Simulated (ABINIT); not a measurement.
Records of electronic-structure calculations.

```
CaInCl3 (Pm-3m): modes at Γ and the response to a field
1.0
     5.17808    0.00000    0.00000
     0.00000    5.17808    0.00000
     0.00000    0.00000    5.17808
In Ca Cl
1 1 3
Direct
  0.00000 0.00000 0.00000
  0.50000 0.50000 0.50000
  0.50000 0.50000 0.00000
  0.50000 0.00000 0.50000
  0.00000 0.50000 0.50000
# method: DFT LDA, scalar-relativistic, plane waves, PseudoDojo norm-conserving pseudopotentials
# program: ABINIT 10.8.3
# settings of one run: cutoff 31 Ha, 4×4×4 k-mesh, nonlocal form spherical harmonics, fixed occupations, q point (0, 0, 0), field response on, tolvrs 1.00e-10
# notes: The structure was built from a prototype and need not be the compound’s stable phase. These are harmonic frequencies at zero temperature: anharmonic shifts and linewidths and thermal expansion are left out.
# space group after relaxation: Pm-3m
# volume per atom: 27.8 Å³
# highest optical zone-centre mode (no LO-TO term): 329.1 cm⁻¹
# lowest optical zone-centre mode: -64.7 cm⁻¹
# highest mode moved by the LO-TO term: 361.9 cm⁻¹
# mean high-frequency dielectric constant: 3.83
# largest Born charge in size (third of the trace): 2.43 e
# imaginary optical modes at the zone centre (no q mesh in this session): yes
```

Measured cost of this study's runs, whether or not they are used above (ABINIT, LDA, CaInCl3, 5 atoms, k-mesh 4×4×4), on shared hosts:

| run | cutoff | hardware | runs | wall time |
| --- | --- | --- | --- | --- |
| single point | 31 Ha | 4 MPI ranks of Arm Neoverse V2 | 2 | 16 to 34 s each |
| relax cell and atoms | 32 Ha | 4 MPI ranks of Arm Neoverse V2 | 2 | 48 s to 4.1 min each |
| relax cell and atoms | 39 Ha | 4 MPI ranks of Arm Neoverse V2 | 1 | 2.3 min |
| non-self-consistent bands | 31 Ha | 4 MPI ranks of Arm Neoverse V2 | 1 | 31 s |
| zone-centre linear response | 31 Ha | 4 MPI ranks of Arm Neoverse V2 | 1 | 6.2 min |
| zone-centre analysis | 31 Ha | 1 thread of Arm Neoverse V2 | 2 | 0.51 s each |

Each time is that of one step. Some steps read the files of earlier runs, which need not all be listed here.

[Host names and launcher messages were left out of these logs when they were recorded.]

[Logs are printed without paths, hosts, clocks, repeated set-up lines and the standing remarks that a program may print on its own settings, such as how far it seeks lower states.]

[Hosts, paths, dates, database ids (printed as entryN), source tags and the programs' standing remarks are cut or masked in the printed files.]
